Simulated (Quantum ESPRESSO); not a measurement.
# Pt(100) under a row of overlayers, part 9 of 12

Which overlayers raise and which lower the work function of Pt(100), and does electronegativity predict it?

Quantum ESPRESSO 7.5; plane-wave DFT, PBE, GBRV ultrasoft pseudopotentials.

So far. Step 13 (Projected density of states, Ag overlayer): The atomic orbitals miss 0.1 % of the occupied states; for empty states the projections can miss much more. Step 14 (Relaxing the ions, Au overlayer): The relaxation lowers the energy by 3 meV an atom. On the free atoms the largest force ends at 0.016 eV/Å.

**15. Self-consistent run, Au overlayer, with startingpot = atomic**

Input file Au.esm.try.in:

```
&control
  prefix = 'Au.esm'
  outdir = './out'
  pseudo_dir = './pseudo'
  calculation = 'scf'
  tprnfor = .true.
/
&system
  ibrav = 0
  nat = 6
  ntyp = 2
  ecutwfc = 40
  ecutrho = 200
  occupations = 'smearing'
  smearing = 'mv'
  degauss = 0.02
  assume_isolated = 'esm'
  esm_bc = 'bc1'
/
&electrons
  conv_thr = 1e-07
  mixing_beta = 0.4
  electron_maxstep = 120
  mixing_mode = 'local-TF'
/
ATOMIC_SPECIES
  Pt  195.0840  pt_pbe_v1.4.uspp.F.UPF
  Au  196.9666  au_pbe_v1.uspp.F.UPF
CELL_PARAMETERS angstrom
  2.77185858225127 0.00000000000000 0.00000000000000
  0.00000000000000 2.77185858225127 0.00000000000000
  0.00000000000000 0.00000000000000 26.84000000000000
ATOMIC_POSITIONS crystal
  Pt  0.000000000000 0.000000000000 -0.197901246650
  Pt  0.500000000000 0.500000000000 -0.124875911350
  Pt  0.000000000000 0.000000000000 -0.051850576050
  Pt  0.500000000000 0.500000000000 0.023209124350
  Pt  0.000000000000 0.000000000000 0.097697068450
  Au  0.000000000000 0.000000000000 0.197901246650
K_POINTS automatic
  10 10 1 0 0 0
```

Command:

```sh
> OMP_NUM_THREADS=1 mpirun -n 4 pw.x -nk 4 -in Au.esm.try.in > Au.esm.try.out
```

Output:

```text
[banner, memory and clock lines left out]
Program PWSCF v.7.5 starts

          URL

     Message from routine setup:
     using ibrav=0 with symmetry is DISCOURAGED, use correct ibrav instead

     G-vector sticks info

     bravais-lattice index     =            0
     lattice parameter (alat)  =       5.2381  a.u.
     unit-cell volume          =    1391.6219 (a.u.)^3
     number of atoms/cell      =            6
     number of atomic types    =            2
     number of electrons       =        91.00
     number of Kohn-Sham states=           55
     kinetic-energy cutoff     =      40.0000  Ry
     charge density cutoff     =     200.0000  Ry
     scf convergence threshold =      1.0E-07
     mixing beta               =       0.4000
     number of iterations used =            8  local-TF  mixing
     Exchange-correlation= SLA  PW   PBE  PBE
                           (   1   4   3   4   0   0   0)

     Effective Screening Medium Method
     Boundary Conditions: Vacuum-Slab-Vacuum
     total charge in unit cell        =   0.0000
     grid points for fit at edges     =        4

     celldm(1)=   5.238054  celldm(2)=   0.000000  celldm(3)=   0.000000
     celldm(4)=   0.000000  celldm(5)=   0.000000  celldm(6)=   0.000000

     crystal axes: (cart. coord. in units of alat)
               a(1) = (   1.000000   0.000000   0.000000 )
               a(2) = (   0.000000   1.000000   0.000000 )
               a(3) = (   0.000000   0.000000   9.683034 )

     reciprocal axes: (cart. coord. in units 2 pi/alat)
               b(1) = (  1.000000  0.000000  0.000000 )
               b(2) = (  0.000000  1.000000  0.000000 )
               b(3) = (  0.000000  0.000000  0.103273 )

     PseudoPot. # 1 for Pt read from file:
     ./pseudo/pt_pbe_v1.4.uspp.F.UPF
     Pseudo is Ultrasoft + core correction, Zval = 16.0
     Generated by new atomic code, or converted to UPF format
     Using radial grid of  985 points,  6 beta functions with:
                l(1) =   0
                l(2) =   0
                l(3) =   1
                l(4) =   1
                l(5) =   2
                l(6) =   2
     Q(r) pseudized with  8 coefficients,  rinner =    1.300   1.300   1.300
                                                       1.300   1.300

     PseudoPot. # 2 for Au read from file:
     ./pseudo/au_pbe_v1.uspp.F.UPF
     Pseudo is Ultrasoft + core correction, Zval = 11.0
     Generated by new atomic code, or converted to UPF format
     Using radial grid of  985 points,  7 beta functions with:
                l(1) =   0
                l(2) =   0
                l(3) =   1
                l(4) =   1
                l(5) =   2
                l(6) =   2
                l(7) =   3
     Q(r) pseudized with  6 coefficients,  rinner =    1.900   1.900   1.900
                                                       1.900   1.900   1.900
[...]
total energy              =   -1185.00427755 Ry
     estimated scf accuracy    <      38.65716813 Ry

     iteration #112     ecut=    40.00 Ry     beta= 0.40
     Davidson diagonalization with overlap
     ethr =  1.00E-02,  avg # of iterations =  8.7

     negative rho (up, down):  2.512E+00 0.000E+00

     total energy              =   -1178.31076640 Ry
     estimated scf accuracy    <      98.05299939 Ry

     iteration #113     ecut=    40.00 Ry     beta= 0.40
     Davidson diagonalization with overlap
     ethr =  1.00E-02,  avg # of iterations = 12.4

     negative rho (up, down):  2.036E+00 0.000E+00

     total energy              =   -1161.03240565 Ry
     estimated scf accuracy    <      90.20437427 Ry

     iteration #114     ecut=    40.00 Ry     beta= 0.40
     Davidson diagonalization with overlap
     ethr =  1.00E-02,  avg # of iterations =  8.7

     negative rho (up, down):  2.001E+00 0.000E+00

     total energy              =   -1177.62848848 Ry
     estimated scf accuracy    <      51.74552047 Ry

     iteration #115     ecut=    40.00 Ry     beta= 0.40
     Davidson diagonalization with overlap
     ethr =  1.00E-02,  avg # of iterations =  1.6

     negative rho (up, down):  2.199E+00 0.000E+00

     total energy              =   -1179.20115693 Ry
     estimated scf accuracy    <      50.52491578 Ry

     iteration #116     ecut=    40.00 Ry     beta= 0.40
     Davidson diagonalization with overlap
     ethr =  1.00E-02,  avg # of iterations =  3.4

     negative rho (up, down):  2.189E+00 0.000E+00

     total energy              =   -1182.41668201 Ry
     estimated scf accuracy    <      63.90975281 Ry

     iteration #117     ecut=    40.00 Ry     beta= 0.40
     Davidson diagonalization with overlap
     ethr =  1.00E-02,  avg # of iterations =  1.0

     negative rho (up, down):  1.995E+00 0.000E+00

     total energy              =   -1180.50248888 Ry
     estimated scf accuracy    <      66.17505761 Ry

     iteration #118     ecut=    40.00 Ry     beta= 0.40
     Davidson diagonalization with overlap
     ethr =  1.00E-02,  avg # of iterations =  1.0

     negative rho (up, down):  1.607E+00 0.000E+00

     total energy              =   -1179.99187433 Ry
     estimated scf accuracy    <      59.06274868 Ry

     iteration #119     ecut=    40.00 Ry     beta= 0.40
     Davidson diagonalization with overlap
     ethr =  1.00E-02,  avg # of iterations =  1.3

     negative rho (up, down):  1.520E+00 0.000E+00

     total energy              =   -1181.88550270 Ry
     estimated scf accuracy    <      49.70001443 Ry

     iteration #120     ecut=    40.00 Ry     beta= 0.40
     Davidson diagonalization with overlap
     ethr =  1.00E-02,  avg # of iterations =  1.4

     negative rho (up, down):  1.679E+00 0.000E+00

     total energy              =   -1183.39667245 Ry
     estimated scf accuracy    <      47.15223030 Ry

     End of self-consistent calculation

     convergence NOT achieved after 120 iterations: stopping

     XML data file, charge density

                                        0.00s GPU  (   16069 calls)

Note: The following floating-point exceptions are signalling: IEEE_DIVIDE_BY_ZERO IEEE_UNDERFLOW_FLAG
Note: The following floating-point exceptions are signalling: IEEE_DIVIDE_BY_ZERO IEEE_UNDERFLOW_FLAG
Note: The following floating-point exceptions are signalling: IEEE_DIVIDE_BY_ZERO IEEE_UNDERFLOW_FLAG
Note: The following floating-point exceptions are signalling: IEEE_DIVIDE_BY_ZERO IEEE_UNDERFLOW_FLAG
```

Run time: 28 min. Hardware: 4 MPI ranks of Arm Neoverse V2, shared host; peak memory 0.81 GiB.

The run ended without convergence. The estimated SCF accuracy went from 1.93e+03 Ry in the first cycle kept to 21.3 Ry at best and 47.2 Ry in the last.

From atomic densities this run did not converge under open boundaries; a start from the density of a periodic run is one way round.

**16. Self-consistent run, Au overlayer**

Au.esm.pre.in, as its differences from the input of step 15:

```diff
@@ -1,3 +1,3 @@
 &control
-  prefix = 'Au.esm'
+  prefix = 'Au.esm.pre'
   outdir = './out'
@@ -16,7 +16,5 @@
   degauss = 0.02
-  assume_isolated = 'esm'
-  esm_bc = 'bc1'
 /
 &electrons
-  conv_thr = 1e-07
+  conv_thr = 1e-05
   mixing_beta = 0.4
```

Command:

```sh
> OMP_NUM_THREADS=1 mpirun -n 4 pw.x -nk 4 -in Au.esm.pre.in > Au.esm.pre.out
```

Output:

```text
[banner, memory and clock lines left out]
Program PWSCF v.7.5 starts
[citation notice left out]

[...]
Message from routine setup:
[...]
bravais-lattice index     =            0
     lattice parameter (alat)  =       5.2381  a.u.
     unit-cell volume          =    1391.6219 (a.u.)^3
     number of atoms/cell      =            6
     number of atomic types    =            2
     number of electrons       =        91.00
     number of Kohn-Sham states=           55
     kinetic-energy cutoff     =      40.0000  Ry
     charge density cutoff     =     200.0000  Ry
     scf convergence threshold =      1.0E-05
     mixing beta               =       0.4000
     number of iterations used =            8  local-TF  mixing
     Exchange-correlation= SLA  PW   PBE  PBE
                           (   1   4   3   4   0   0   0)

[...]
PseudoPot. # 1 for Pt read from file:
     ./pseudo/pt_pbe_v1.4.uspp.F.UPF
     Pseudo is Ultrasoft + core correction, Zval = 16.0
     Generated by new atomic code, or converted to UPF format
     Using radial grid of  985 points,  6 beta functions with:
                l(1) =   0
                l(2) =   0
                l(3) =   1
                l(4) =   1
                l(5) =   2
                l(6) =   2
     Q(r) pseudized with  8 coefficients,  rinner =    1.300   1.300   1.300
                                                       1.300   1.300

     PseudoPot. # 2 for Au read from file:
     ./pseudo/au_pbe_v1.uspp.F.UPF
     Pseudo is Ultrasoft + core correction, Zval = 11.0
     Generated by new atomic code, or converted to UPF format
     Using radial grid of  985 points,  7 beta functions with:
                l(1) =   0
                l(2) =   0
                l(3) =   1
                l(4) =   1
                l(5) =   2
                l(6) =   2
                l(7) =   3
     Q(r) pseudized with  6 coefficients,  rinner =    1.900   1.900   1.900
                                                       1.900   1.900   1.900
                                                       1.900

     atomic species   valence    mass     pseudopotential
     Pt               16.00   195.08400     Pt( 1.00)
     Au               11.00   196.96660     Au( 1.00)

      8 Sym. Ops. (no inversion) found

[...]
number of k points=    21  Marzari-Vanderbilt smearing, width (Ry)=  0.0200
[...]
Dense  grid:    66601 G-vectors     FFT dimensions: (  24,  24, 240)

     Smooth grid:    47617 G-vectors     FFT dimensions: (  24,  24, 216)

     Check: negative core charge=   -0.000003

     Initial potential from superposition of free atoms

     starting charge      88.4998, renormalised to      91.0000

     negative rho (up, down):  9.607E-01 0.000E+00
     Starting wfcs are   69 randomized atomic wfcs

     per-process dynamical memory:    82.7 Mb

     Self-consistent Calculation

     iteration #  1     ecut=    40.00 Ry     beta= 0.40
     Davidson diagonalization with overlap
     ethr =  1.00E-02,  avg # of iterations =  8.0

     negative rho (up, down):  1.013E+00 0.000E+00

     total energy              =   -1167.89878886 Ry
     estimated scf accuracy    <     938.70974040 Ry

     iteration #  2     ecut=    40.00 Ry     beta= 0.40
[...]
negative rho (up, down):  1.055E+00 0.000E+00

[...]
total energy              =   -1161.06408773 Ry
     estimated scf accuracy    <     287.35698014 Ry

     iteration #  3     ecut=    40.00 Ry     beta= 0.40
[...]
negative rho (up, down):  1.029E+00 0.000E+00

[...]
total energy              =   -1169.33293477 Ry
     estimated scf accuracy    <      23.93235014 Ry

     iteration #  4     ecut=    40.00 Ry     beta= 0.40
[...]
negative rho (up, down):  9.673E-01 0.000E+00

[...]
total energy              =   -1168.38478603 Ry
     estimated scf accuracy    <       5.09866479 Ry

     iteration #  5     ecut=    40.00 Ry     beta= 0.40
[...]
negative rho (up, down):  9.400E-01 0.000E+00

[...]
total energy              =   -1168.20715020 Ry
     estimated scf accuracy    <       4.97220926 Ry

     iteration #  6     ecut=    40.00 Ry     beta= 0.40
[...]
negative rho (up, down):  9.401E-01 0.000E+00

[...]
total energy              =   -1168.42503228 Ry
     estimated scf accuracy    <       1.14450536 Ry

[...]
iteration # 19     ecut=    40.00 Ry     beta= 0.40
[...]
negative rho (up, down):  9.024E-01 0.000E+00

[...]
total energy              =   -1168.32799007 Ry
     estimated scf accuracy    <       0.00025569 Ry

     iteration # 20     ecut=    40.00 Ry     beta= 0.40
[...]
negative rho (up, down):  9.000E-01 0.000E+00

[...]
total energy              =   -1168.32799601 Ry
     estimated scf accuracy    <       0.00008077 Ry

     iteration # 21     ecut=    40.00 Ry     beta= 0.40
[...]
negative rho (up, down):  8.991E-01 0.000E+00

[...]
total energy              =   -1168.32800697 Ry
     estimated scf accuracy    <       0.00002119 Ry

     iteration # 22     ecut=    40.00 Ry     beta= 0.40
[...]
negative rho (up, down):  8.988E-01 0.000E+00

[...]
End of self-consistent calculation

          k = 0.0000 0.0000 0.0000 (  6007 PWs)   bands (ev):

   -46.4495 -46.2758 -46.2053 -46.2053 -46.1347 -46.1249 -46.1249 -46.0619
   -46.0619 -45.6875 -45.6097 -45.6097 -45.5223 -45.5223 -45.4406  -3.1282
    -1.9049  -0.5926  -0.1542   0.1832   0.1990   0.5512   0.7980   1.2934
     1.5762   2.0729   2.2838   2.6356   3.0934   3.0934   3.8354   3.8354
     4.0124   4.2592   4.3370   4.3370   4.7626   5.0413   5.0413   5.1187
     5.1631   5.3571   5.5484   6.0333   6.1233   6.1233   6.5112   6.6269
     6.8007   6.8007   6.8823   8.0827  10.8948  11.4196  12.2615

          k = 0.0000 0.1000 0.0000 (  5981 PWs)   bands (ev):

   -46.4430 -46.2915 -46.2122 -46.2007 -46.1691 -46.1235 -46.1179 -46.0851
   -46.0616 -45.6857 -45.6326 -45.6081 -45.5455 -45.5207 -45.4386  -2.8713
    -1.6799  -0.3961   0.0448   0.3608   0.3902   0.7548   0.9627   1.4487
     1.6966   2.0968   2.3546   2.7640   3.0234   3.1534   3.4620   3.7354
     3.7997   4.0773   4.3070   4.4508   4.7284   4.7848   4.8240   5.0191
     5.0590   5.5244   5.5883   5.6459   5.8150   6.3053   6.3486   6.4835
     6.5150   6.8456   7.6878   9.1472  11.1016  11.6129  12.4827

[...]
the Fermi energy is     6.5325 ev

!    total energy              =   -1168.32800696 Ry
     estimated scf accuracy    <       0.00000149 Ry
     smearing contrib. (-TS)   =       0.00037236 Ry
     internal energy E=F+TS    =   -1168.32837932 Ry

     The total energy is F=E-TS. E is the sum of the following terms:
     one-electron contribution =  -10136.29692711 Ry
     hartree contribution      =    5105.06794772 Ry
     xc contribution           =    -346.55744220 Ry
     ewald contribution        =    4209.45804226 Ry

     convergence has been achieved in  22 iterations

     negative rho (up, down):  8.988E-01 0.000E+00

     Forces acting on atoms (cartesian axes, Ry/au):

     atom    1 type  1   force =     0.00000000    0.00000000   -0.00402037
     atom    2 type  1   force =     0.00000000    0.00000000   -0.00904165
     atom    3 type  1   force =     0.00000000    0.00000000    0.01295395
     atom    4 type  1   force =     0.00000000    0.00000000   -0.00083000
     atom    5 type  1   force =     0.00000000    0.00000000    0.00030744
     atom    6 type  2   force =     0.00000000    0.00000000    0.00063064

     Total force =     0.016337     Total SCF correction =     0.007684
     SCF correction compared to forces is large: reduce conv_thr to get better values

[...]
```

Run time: 91 s. Hardware: 4 MPI ranks; peak memory 0.66 GiB.

(Continued in part 10 of 12.)

[Logs are printed without paths, hosts, clocks, repeated set-up lines and the standing remarks that a program may print on its own settings, such as how far it seeks lower states.]

[Hosts, paths, dates, database ids (printed as entryN), source tags and the programs' standing remarks are cut or masked in the printed files.]

[Maps of the electrostatic potential energy from the unnamed code leave out the sawtooth potential of an applied field or a dipole correction, so their vacuum need not be flat; planar profiles and work functions include it.]
